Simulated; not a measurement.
# SrTiO3/SrZrO3 superlattice along [001] (80 atoms) in motion, part 2 of 2

Aim: follow SrTiO3/SrZrO3 superlattice along [001] (80 atoms) for a short time with forces from DFT, then look at structure and electrons in the last frame.

Kohn-Sham DFT, LDA, PAW (set soft_2), plane waves.

The cell: 16 Sr, 4 Ti, 48 O and 12 Zr. The host structure and its lattice constant were typed by rule, without a check against the phase diagram. Sampling is at Γ alone, for a cell whose shortest periodic width is 8 Å.

So far. Step 2 (Dynamics started at 400 K): Over the second half of 200 fs the temperature averages 492 K with swings of 49 K r.m.s. The conserved energy stays within 0.052 meV/atom, peak to peak. From first frame to last O has the largest mean square displacement, 0.20 Å² at the end; the farthest move is 0.79 Å. The mean temperature of 492 K lies well off the 400 K of the input, so the thermostat hasn't yet brought the run to equilibrium. The run spans 0.20 ps, too short for its means to be equilibrium values.

## (3) Structure statistics late in the run

The g(r) is a mean over the second half; what follows it is taken at the last frame.

Density 5.31 g/cm³, 13.51 Å³ an atom.

Mean of 14 frames. Pair distribution functions g(r), in bins of 0.2 Å:

| r (Å) | total | O-O | O-Sr | O-Zr | O-Ti | Sr-Sr | Sr-Zr |
| --- | --- | --- | --- | --- | --- | --- | --- |
| 1.60 | 0.01 | 0.00 | 0.00 | 0.00 | 0.23 | 0.00 | 0.00 |
| 1.80 | 0.32 | 0.00 | 0.00 | 0.03 | 5.25 | 0.00 | 0.00 |
| 2.00 | 1.50 | 0.00 | 0.00 | 6.74 | 4.85 | 0.00 | 0.00 |
| 2.20 | 1.08 | 0.00 | 0.10 | 5.22 | 1.86 | 0.00 | 0.00 |
| 2.40 | 0.63 | 0.03 | 2.11 | 0.23 | 1.21 | 0.00 | 0.00 |
| 2.60 | 1.18 | 0.76 | 3.73 | 0.00 | 0.12 | 0.00 | 0.00 |
| 2.80 | 1.75 | 3.13 | 2.58 | 0.00 | 0.00 | 0.00 | 0.00 |
| 3.00 | 1.62 | 3.34 | 1.72 | 0.00 | 0.00 | 0.00 | 0.00 |
| 3.20 | 0.84 | 1.13 | 1.40 | 0.00 | 0.00 | 0.00 | 0.41 |
| 3.40 | 0.93 | 0.46 | 1.07 | 0.00 | 0.00 | 0.18 | 5.69 |
| 3.60 | 0.88 | 0.40 | 0.42 | 0.00 | 0.00 | 0.71 | 8.18 |
| 3.80 | 0.45 | 0.40 | 0.14 | 0.08 | 0.12 | 1.32 | 2.55 |
| 4.00 | 0.63 | 0.42 | 0.00 | 0.59 | 0.84 | 3.16 | 0.13 |
| 4.20 | 1.09 | 1.21 | 0.03 | 1.60 | 1.50 | 3.03 | 0.00 |
| 4.40 | 1.01 | 0.81 | 0.16 | 2.59 | 2.55 | 1.14 | 0.00 |
| 4.60 | 1.22 | 0.97 | 1.03 | 2.30 | 3.32 | 0.25 | 0.00 |
| 4.80 | 1.40 | 1.19 | 2.33 | 1.77 | 1.57 | 0.00 | 0.00 |
| 5.00 | 1.23 | 1.25 | 2.31 | 1.05 | 0.62 | 0.00 | 0.00 |
| 5.20 | 0.90 | 1.15 | 1.68 | 0.33 | 0.16 | 0.33 | 0.00 |
| 5.40 | 0.63 | 0.95 | 0.85 | 0.07 | 0.30 | 1.11 | 0.00 |
| 5.60 | 0.82 | 1.06 | 0.38 | 0.42 | 0.90 | 2.53 | 0.00 |
| 5.80 | 1.25 | 1.39 | 0.39 | 1.33 | 1.35 | 3.25 | 0.00 |
| 6.00 | 1.08 | 1.10 | 0.66 | 1.72 | 1.42 | 1.90 | 0.02 |
| 6.20 | 0.97 | 0.86 | 0.68 | 2.00 | 1.48 | 0.54 | 0.30 |
| 6.40 | 0.95 | 0.87 | 1.15 | 0.96 | 1.11 | 0.11 | 1.31 |
| 6.60 | 0.95 | 0.75 | 1.04 | 0.54 | 0.57 | 0.30 | 3.20 |
| 6.80 | 1.05 | 0.83 | 0.74 | 0.26 | 0.25 | 0.80 | 5.56 |
| 7.00 | 1.00 | 0.94 | 0.70 | 0.51 | 0.61 | 1.48 | 3.16 |

Bonds by pair of elements; cutoffs follow the first minimum of g(r), held within bounds set by covalent radii, and pairs that aren't listed don't count as bonded:

| pair A-B | cutoff (Å) | bonds | mean length (Å) | spread (Å) | shortest (Å) | B about A | A about B |
| --- | --- | --- | --- | --- | --- | --- | --- |
| O-Sr | 3.52 | 181 | 2.86 | 0.303 | 2.28 | 3.77 | 11.3 |
| O-Zr | 2.73 | 72 | 2.10 | 0.081 | 1.95 | 1.5 | 6 |
| O-Ti | 2.77 | 24 | 2.02 | 0.199 | 1.78 | 0.5 | 6 |

The cutoff for O-Sr falls short of the minimum of g(r), so counts run low and odd coordinations can be artefacts.

How many atoms have how many bonded neighbours:

| element | mean | 5 | 6 | 10 | 11 | 12 |
| --- | --- | --- | --- | --- | --- | --- |
| O | 5.77 | 11 | 37 | 0 | 0 | 0 |
| Sr | 11.3 | 0 | 0 | 2 | 7 | 7 |
| Ti | 6 | 0 | 4 | 0 | 0 | 0 |
| Zr | 6 | 0 | 12 | 0 | 0 | 0 |

Bond angles, per cent of each kind in bins of 5°:

| angle (°) | Sr-O-Zr | Sr-O-Sr | O-Zr-O | Sr-O-Ti | O-Ti-O |
| --- | --- | --- | --- | --- | --- |
| 65–70 | 0.0 | 0.8 | 0.0 | 0.0 | 0.0 |
| 70–75 | 2.6 | 1.6 | 1.7 | 2.1 | 0.0 |
| 75–80 | 11.2 | 3.9 | 5.0 | 11.6 | 6.7 |
| 80–85 | 17.2 | 11.8 | 12.8 | 12.6 | 18.3 |
| 85–90 | 21.3 | 14.9 | 22.2 | 34.7 | 16.7 |
| 90–95 | 19.9 | 7.8 | 23.3 | 15.8 | 20.0 |
| 95–100 | 13.5 | 14.5 | 7.2 | 10.5 | 11.7 |
| 100–105 | 7.9 | 6.7 | 5.6 | 7.4 | 5.0 |
| 105–110 | 4.5 | 3.5 | 2.2 | 4.2 | 1.7 |
| 110–115 | 1.5 | 0.8 | 0.0 | 1.1 | 0.0 |
| 115–120 | 0.0 | 0.4 | 0.0 | 0.0 | 0.0 |
| 120–125 | 0.4 | 0.0 | 0.0 | 0.0 | 0.0 |
| 125–130 | 0.0 | 0.0 | 0.0 | 0.0 | 0.0 |
| 130–135 | 0.0 | 0.0 | 0.0 | 0.0 | 0.0 |
| 135–140 | 0.0 | 0.0 | 0.0 | 0.0 | 0.0 |
| 140–145 | 0.0 | 0.0 | 0.0 | 0.0 | 0.0 |
| 145–150 | 0.0 | 0.4 | 0.0 | 0.0 | 0.0 |
| 150–155 | 0.0 | 0.8 | 0.0 | 0.0 | 0.0 |
| 155–160 | 0.0 | 4.3 | 1.7 | 0.0 | 3.3 |
| 160–165 | 0.0 | 6.7 | 4.4 | 0.0 | 5.0 |
| 165–170 | 0.0 | 9.4 | 5.6 | 0.0 | 1.7 |
| 170–175 | 0.0 | 8.2 | 4.4 | 0.0 | 5.0 |
| 175–180 | 0.0 | 3.5 | 3.9 | 0.0 | 5.0 |

Bond angles (no mean is given where the spread exceeds 20°):

| angle | count | mean (°) | spread (°) |
| --- | --- | --- | --- |
| Sr-O-Zr | 267 | 90.2 | 9 |
| Sr-O-Sr | 255 | - | - |
| O-Zr-O | 180 | - | - |
| Sr-O-Ti | 95 | 89.5 | 8.2 |
| O-Ti-O | 60 | - | - |

Bond length by coordination (bonds to H left out):

| element | coordination | atoms | mean bond length (Å) |
| --- | --- | --- | --- |
| O | 5 | 11 | 2.51 |
| O | 6 | 37 | 2.61 |
| Sr | 10 | 2 | 2.77 |
| Sr | 11 | 7 | 2.85 |
| Sr | 12 | 7 | 2.89 |

For some of the pairs, g(r) has its first main peak near 2.92 Å (O-O), 2.63 Å (O-Sr), 2.08 Å (O-Zr), 1.90 Å (O-Ti), 3.98 Å (Sr-Sr) and 3.57 Å (Sr-Zr). The Sr-O-Zr angle averages 90° with a spread of 9°.

## (4) Single point at the last frame

The last frame is solved once more, with the analyses that the dynamics left out.

input.yaml

```yaml
crystal:
  lattice:
    - [8.2, 0.0, 0.0]
    - [0.0, 8.2, 0.0]
    - [0.0, 0.0, 16.07487]
  atoms:
    - { symbol: Sr, position: [0.99064, 0.02409, 0.99291] }
    - { symbol: Ti, position: [0.24982, 0.24192, 0.11977] }
    - { symbol: O, position: [0.19541, 0.29099, 0.0053] }
    - { symbol: O, position: [0.96711, 0.25195, 0.13882] }
    [... 70 atom lines left out ...]
    - { symbol: O, position: [0.82551, 0.49505, 0.61779] }
    - { symbol: Sr, position: [0.47198, 0.48572, 0.72953] }
    - { symbol: Zr, position: [0.74224, 0.73121, 0.8689] }
    - { symbol: O, position: [0.72877, 0.73019, 0.74285] }
    - { symbol: O, position: [0.48683, 0.74835, 0.89968] }
    - { symbol: O, position: [0.6529, 0.48319, 0.87445] }
kpoints:
  mp_grid: { grid: [1, 1, 1] }
hamiltonian:
  xc: lda
scf:
  occupations: { method: fixed }
output:
  forces: true
  stress: true
  populations: intrinsic
  dos:
    method: { smearing: { sigma: 0.15 } }
    de: 0.1
    projected:
      site_lists:
        O: [O]
        Sr: [Sr]
        Ti: [Ti]
        Zr: [Zr]
        SrTiO3: [0, 1, 2, 3, 4, 20, 21, 22, 23, 24, 40, 41, 42, 43, 44, 60, 61, 62, 63, 64]
        SrZrO3: [5, 6, 7, 8, 9, 10, 11, 12, 13, 14, 15, 16, 17, 18, 19, 25, 26, 27, 28, 29, 30, 31, 32, 33, 34, 35, 36, 37, 38, 39, 45, 46, 47, 48, 49, 50, 51, 52, 53, 54, 55, 56, 57, 58, 59, 65, 66, 67, 68, 69, 70, 71, 72, 73, 74, 75, 76, 77, 78, 79]
  eigenvalues: true
  write_density: true
  write_potential: true
  volumetric_format: npy
  elf: true
```

The run is started by

```
> dft run input.yaml --threads 4 --pin off --max-ram 8192MiB --backend cpu --events-out ev --progress --plain --runs-dir out
```

What it wrote:

```text
[...]
Crystal: 80 atoms, lattice volume = 1080.874 Å³
Basis set: ecut = 420 eV, 21165 PW (Γ)
Bands: 400, of which v1, the nominal top of the filled ones, is band 320 counted from 1 (319 counted from 0)
Symmetry: 1 space group operations
[...]
k-points: 1
[...]
SCF iter   1: F=—  HF=-140634.209641 eV  |F-HF|=—  |Δ(HF+E_count)|=         —  Δρ=1.71e-2  dr2=2.90e0  ethr=1.77e-3  ⟨swp⟩=5.0  Hψ=1586  notcnv=0  defer=77
[...]
SCF iter  11: F=-140633.509833 eV  HF=-140633.509833 eV  |F-HF|=3.27e-8  |Δ(HF+E_count)|=   5.18e-9  Δρ=2.25e-6  dr2=4.94e-8  ethr=1.56e-11  ⟨swp⟩=21.0  Hψ=3967  notcnv=0
SCF 1 converged in 11 iterations: F = -140633.509833 eV  dr2 = 4.94e-8
[...]
SCF converged after 11 iterations
Free energy (F): -140633.509833 eV
[...]
Internal energy: -140633.509833 eV  (E = F + TS)
E sigma→0 (E₀):  -140633.509833 eV
Fermi energy:    8.890838 eV
[...]
--- Forces (eV/Å), atoms counted from 1 ---
  atom   1  Sr    -0.01545326    -0.51464363     1.00953560
  atom   2  Ti     1.68837374    -0.61813858    -1.16889290
  atom   3  O     -0.12968025    -0.83036835    -0.69592912
  atom   4  O      0.85658127    -0.39070739    -0.48316788
  atom   5  O     -1.11715760    -0.01049623     0.58501159
  atom   6  Sr     0.07833935     0.12906654     0.23428765
  atom   7  Zr    -0.32205687    -1.74973414    -0.40108766
  atom   8  O      0.24176327     0.05627707     0.21342435
  atom   9  O      1.22762123    -0.04458307     0.48254853
  atom  10  O     -0.02293590     0.79542054    -0.73367739
  atom  11  Sr     0.00873878     0.18408857     0.52645302
  atom  12  Zr     0.00999909    -0.26409396     0.20771502
  atom  13  O      0.18720957     0.00747053    -0.95351492
  atom  14  O      0.25217224     0.42909705    -0.03319098
[...]
atom  79  O     -1.64133621     1.03283561    -0.21238583
  atom  80  O      0.61926904     0.06691707    -0.10968172
  max |Σ_I F_I| component: 2.00e-4 eV/Å
--- Stress (GPa, compression-positive) ---
       -4.701442       0.017234      -0.432594
        0.017234      -6.196467       0.357067
       -0.432594       0.357067      -3.480592
  P = ⅓ Tr σ = -4.7928 GPa (-47.928 kbar)
--- Band table (eV) ---
[...]
--- intrinsic populations: 80 sites ---
  site symbol       q [e]
     0     Sr      8.2703
     1     Ti     10.8728
     2      O      6.9614
[...]
79      O      6.9373
  spilling = -0.000000 (of n_electrons = 640.000000)
```

The job ended after 19 s (4 threads of Arm Neoverse V2, shared host; peak memory 1.5 GiB; 72 s of CPU time).

Numbers from this run:

| Property | Result |
| --- | --- |
| free energy | -140633.5098 eV |
| free energy per atom | -1757.9189 eV/atom |
| SCF cycles | 11 |
| pressure | -4.793 GPa |
| r.m.s. force component | 0.6341 eV/Å |
| longest force | 2.4 eV/Å |
| Fermi energy | 8.891 eV |
| gap (highest filled to lowest empty level) | 2.655 eV |

Length of the force by element:

| element | coordination | atoms | mean length of the force (eV/Å) | spread | least | most |
| --- | --- | --- | --- | --- | --- | --- |
| O | all | 48 | 0.953 | 0.444 | 0.0434 | 2.40 |
| Sr | all | 16 | 0.751 | 0.387 | 0.224 | 1.64 |
| Ti | all | 4 | 1.64 | 0.367 | 1.15 | 2.14 |
| Zr | all | 12 | 1.14 | 0.649 | 0.336 | 2.23 |

Intrinsic-atomic-orbital charges by element:

| element | coordination | atoms | mean charge (e) | spread | least | most |
| --- | --- | --- | --- | --- | --- | --- |
| O | all | 48 | -0.966 | 0.0465 | -1.07 | -0.853 |
| Sr | all | 16 | 1.73 | 0.0062 | 1.72 | 1.75 |
| Ti | all | 4 | 1.13 | 0.01 | 1.11 | 1.13 |
| Zr | all | 12 | 1.18 | 0.0236 | 1.15 | 1.22 |

By region:

| region | atoms | mean length of the force (eV/Å) | net charge (e) |
| --- | --- | --- | --- |
| SrTiO3 | 20 | 1.22 | -0.18 |
| SrZrO3 | 60 | 0.896 | 0.18 |

States in the cell by windows of 1 eV, zero at the Fermi level; the larger projections on atomic orbitals stand beside the total:

| from (eV) | to (eV) | total | SrZrO3 | O p | SrTiO3 | Zr d | Ti d | O s |
| --- | --- | --- | --- | --- | --- | --- | --- | --- |
| -18 | -17 | 3.0 | 2.0 | 0.0 | 1.0 | 0.1 | 0.0 | 1.7 |
| -17 | -16 | 38.1 | 28.7 | 0.2 | 9.3 | 2.6 | 0.3 | 24.8 |
| -16 | -15 | 53.8 | 39.9 | 0.3 | 13.7 | 1.9 | 0.7 | 37.9 |
| -15 | -14 | 62.2 | 48.2 | 0.8 | 14.0 | 0.5 | 0.1 | 7.4 |
| -14 | -13 | 34.9 | 25.0 | 0.4 | 9.8 | 0.2 | 0.1 | 9.2 |
| -13 | -5 | 0.0 | 0.0 | 0.0 | 0.0 | 0.0 | 0.0 | 0.0 |
| -5 | -4 | 16.0 | 12.2 | 11.0 | 3.8 | 3.0 | 0.6 | 0.0 |
| -4 | -3 | 59.6 | 44.2 | 41.7 | 15.0 | 9.9 | 3.7 | 0.2 |
| -3 | -2 | 74.0 | 52.2 | 60.0 | 20.0 | 6.6 | 2.7 | 0.4 |
| -2 | -1 | 73.5 | 54.7 | 65.2 | 16.8 | 2.9 | 1.1 | 0.4 |
| -1 | 0 | 63.8 | 47.8 | 60.0 | 14.8 | 0.9 | 0.5 | 0.2 |
| 0 | 1 | 1.1 | 0.5 | 1.1 | 0.6 | 0.0 | 0.0 | 0.0 |
| 1 | 2 | 0.0 | 0.0 | 0.0 | 0.0 | 0.0 | 0.0 | 0.0 |
| 2 | 3 | 4.4 | 0.9 | 0.4 | 3.4 | 0.7 | 3.1 | 0.0 |
| 3 | 4 | 20.3 | 8.0 | 2.9 | 11.4 | 6.8 | 9.3 | 0.2 |
| 4 | 5 | 34.7 | 20.9 | 5.3 | 11.5 | 15.9 | 8.8 | 0.9 |

With fixed occupations the program's Fermi level is the highest filled level; weight inside the gap is the broadening of levels at its edges.

Between -26 and -18 eV lie 72 more states.

The stored curve holds about 552 of the 640 electrons; the rest, give or take the few that broadening carries across the Fermi level, lie in deeper levels below its range.

The levels nearest the highest filled one (over half full), pooled over k-points and spins:

| level less the highest filled one (eV) | occupation |
| --- | --- |
| -0.263 | 2 |
| -0.178 | 2 |
| -0.169 | 2 |
| -0.133 | 2 |
| -0.107 | 2 |
| 0 | 2 |
| 2.65 | 0 |
| 2.86 | 0 |
| 3.11 | 0 |
| 3.40 | 0 |
| 3.49 | 0 |
| 3.69 | 0 |

Planar average of the electrostatic potential energy along the normal, with the Fermi level as zero, after a running mean with a triangular window 4 Å wide at its base:

| height (Å) | potential energy (eV) |
| --- | --- |
| 0.0 | -5.43 |
| 0.4 | -5.25 |
| 0.9 | -4.92 |
| 1.3 | -4.65 |
| 1.8 | -4.52 |
| 2.2 | -4.60 |
| 2.7 | -4.85 |
| 3.1 | -5.14 |
| 3.6 | -5.34 |
| 4.2 | -5.20 |
| 4.6 | -5.13 |
| 5.1 | -5.25 |
| 5.5 | -5.45 |
| 6.0 | -5.77 |
| 6.4 | -6.05 |
| 6.8 | -6.05 |
| 7.3 | -5.89 |
| 7.7 | -5.62 |
| 8.2 | -5.22 |
| 8.6 | -4.97 |
| 9.1 | -4.98 |
| 9.5 | -5.07 |
| 10.0 | -5.22 |
| 10.4 | -5.42 |
| 10.9 | -5.50 |
| 11.3 | -5.51 |
| 11.8 | -5.54 |
| 12.4 | -5.56 |
| 12.8 | -5.59 |
| 13.2 | -5.65 |
| 13.7 | -5.63 |
| 14.1 | -5.56 |
| 14.6 | -5.51 |
| 15.0 | -5.41 |
| 15.5 | -5.35 |
| 15.9 | -5.43 |

Electrostatic potential energy in the ca plane at fractional y = 0.747, with atoms of Ti and O and Zr within 0.2 Å of it. With pseudopotentials it is smooth inside the atoms' cores, unlike the true potential.

Ten even steps from '0' (-57 eV) to '9' (15 eV), each cell a mean:
```
99995237999997336999999999855899999998789999
99998669999999778999999999988999999999899999
99987678999999876789877998778899999998889999
67975446899998522478533786324799999975357997
25864335888897200168523684001587558851015873
25864345864587200168756883000485236840004873
68985557842378521479999985102686347851015897
99998889964589876789999998666899889986568999
99999999999999998999999999889999999998889999
99965799999999997899999998679999999999866999
99842489999999986699999997459999999999523799
99842499999999997799999998679999999999523799
99976799999999998899999999889999999999856999
99987789999999876789999998777899879998889999
99864458974488621268999986324787435875457999
99753347852268400048866884000586224751015899
56754347964478400048633684000488547840003797
34765568998898742368633686213689999851015885
46888789999999877789866898667899999875457896
89999999999999989999999999988999999998889999
99998669999998557999999999855899999999999999
99995237999996225999999999733699999999789999
```
Columns run along c (16.1 Å; values clipped at the 3rd and 97th percentile), rows up along a (8.2 Å). Atoms in or near the plane, at fractional coordinates: Ti at (0.11, 0.27), O at (0.13, 0.99), Zr at (0.37, 0.27), O at (0.24, 0.28), O at (0.34, 0.00), Zr at (0.62, 0.26), O at (0.49, 0.21), Zr at (0.87, 0.24), O at (0.75, 0.29), Ti at (0.12, 0.77), O at (0.00, 0.76), O at (0.09, 0.50), Zr at (0.36, 0.76), O at (0.24, 0.70) and more.

Valence density in the ca plane at fractional y = 0.747, with atoms of Ti and O and Zr within 0.2 Å of it. It is the smooth field of the valence electrons, not physical close to the nuclei.

Ten even steps from '0' (0.0 e/Å³) to '9' (9.1 e/Å³), each cell a mean:
```
00002651000001552000000000133100000001110000
00001220000000110000000000011000000000100000
00000110000000011000011000000000000000000000
21002541000000123200254100221000000001210002
63116982001000244310365202443101331013431015
63015972124310244310122102434102662014342014
21001320147510133200000001332102441013431001
00000000024200000000000000110000110001110000
00000000000000000000000000000000000000000000
00023100000000001100000001210000000000122000
00147400000000012100000001320000000000265100
00146300000000001100000001210000000000265100
00012100000000000000000000000000000000122000
00001100000000001000000000000000110000000000
00014420014310123210000000232001452001110000
00039950037620244420012101443101673113431000
32137840024410134410255202444101231014342001
54112310001100022200255201232000000013431003
32000000000000000000022000010000000001210001
00000000000000000000000000000000000000000000
00001220000001331000000000122100000000000000
00003651000002662000000000155100000000110000
```
Columns run along c (16.1 Å), rows up along a (8.2 Å). Atoms in or near the plane, at fractional coordinates: Ti at (0.11, 0.27), O at (0.13, 0.99), Zr at (0.37, 0.27), O at (0.24, 0.28), O at (0.34, 0.00), Zr at (0.62, 0.26), O at (0.49, 0.21), Zr at (0.87, 0.24), O at (0.75, 0.29), Ti at (0.12, 0.77), O at (0.00, 0.76), O at (0.09, 0.50), Zr at (0.36, 0.76), O at (0.24, 0.70) and more.

Mean intrinsic-atomic-orbital charges: O -0.97, Sr +1.73, Ti +1.13, Zr +1.18 e. By these charges the region 'SrZrO3' has given 0.18 e to 'SrTiO3'; where the regions aren't neutral units, this includes their ionic charge. The largest share in the top eV of filled states is O p (96 % of the projected weight), and in the lowest eV of empty states Ti d (60 % of the projected weight).

Local excerpt of 12 atoms (numbers count through the whole input) about O23, which bears the longest force; x, y, z are measured from there.

| atom | x | y | z | distance (Å) | bonds | intrinsic-atomic-orbital charge (e) | Fx | Fy | Fz (eV/Å) |
| --- | --- | --- | --- | --- | --- | --- | --- | --- | --- |
| O23 | 0.00 | 0.00 | 0.00 | 0.00 | 6 | -0.85 | 0.29 | -0.48 | -2.33 |
| Ti22 | 0.63 | -0.24 | 1.64 | 1.78 | 6 | 1.11 | 1.16 | -0.04 | 1.33 |
| Zr37 | 0.39 | -0.20 | -2.21 | 2.26 | 6 | 1.20 | 0.80 | -1.29 | 1.64 |
| O24 | -1.64 | -0.21 | 1.89 | 2.51 | 6 | -0.92 | -1.31 | -0.04 | 1.15 |
| Sr1 | -1.63 | 1.99 | -0.25 | 2.59 | 12 | 1.73 | -0.02 | -0.51 | 1.01 |
| O5 | 0.50 | 1.95 | 1.76 | 2.67 | 6 | -0.91 | -1.12 | -0.01 | 0.59 |
| O25 | 0.29 | -2.02 | 1.75 | 2.68 | 6 | -0.99 | 0.13 | -1.00 | 0.30 |
| O20 | -0.28 | 1.69 | -2.08 | 2.70 | 5 | -1.00 | 0.52 | 0.24 | -1.38 |
| Sr21 | -1.66 | -2.22 | -0.01 | 2.77 | 12 | 1.73 | 0.40 | 0.40 | 0.18 |
| O64 | 2.51 | -0.32 | 1.39 | 2.89 | 6 | -1.06 | -1.09 | 0.23 | 0.49 |
| O39 | -1.75 | -0.90 | -2.19 | 2.94 | 6 | -0.94 | 1.41 | 0.11 | -0.34 |
| O79 | 2.44 | -0.27 | -1.74 | 3.01 | 6 | -0.97 | -1.64 | 1.03 | -0.21 |

The column of bonds counts only the pairs O-Sr within 3.52 Å, O-Zr within 2.73 Å, O-Ti within 2.77 Å; other neighbours, such as metal atoms beside each other in a compound, aren't counted, and periodic images can show an atom twice.

## (5) Outcome

| Item | Value |
| --- | --- |
| mean temperature, second half | 492.4 K |
| temperature swing, second half | 48.76 K |
| slope of the conserved energy against time, by least squares | -0.125 meV/atom/ps |
| free energy per atom | -1757.9189 eV/atom |
| density | 5.309 g/cm³ |
| pressure | -4.793 GPa |
| r.m.s. force component | 0.6341 eV/Å |
| gap (highest filled to lowest empty level) | 2.655 eV |
| wall time of the 2 DFT runs | 18 min |

In words: Over the second half of 200 fs the temperature averages 492 K with swings of 49 K r.m.s. The conserved energy stays within 0.052 meV/atom, peak to peak. The mean temperature of 492 K lies well off the 400 K of the input, so the thermostat hasn't yet brought the run to equilibrium. The run spans 0.20 ps, too short for its means to be equilibrium values. The highest filled and lowest empty levels differ by 2.65 eV at Γ alone; the mesh holds the band edges only if they fold onto it, so the gap at this level can be narrower or closed, while local or semilocal functionals tend to narrow gaps against experiment.

**Limits.** The pressure of -4.8 GPa is that of one thermal frame at a volume set beforehand, without the kinetic term.

[Logs are printed without paths, hosts, clocks, repeated set-up lines and the standing remarks that a program may print on its own settings, such as how far it seeks lower states.]

[Hosts, paths, dates, database ids (printed as entryN), source tags and the programs' standing remarks are cut or masked in the printed files.]
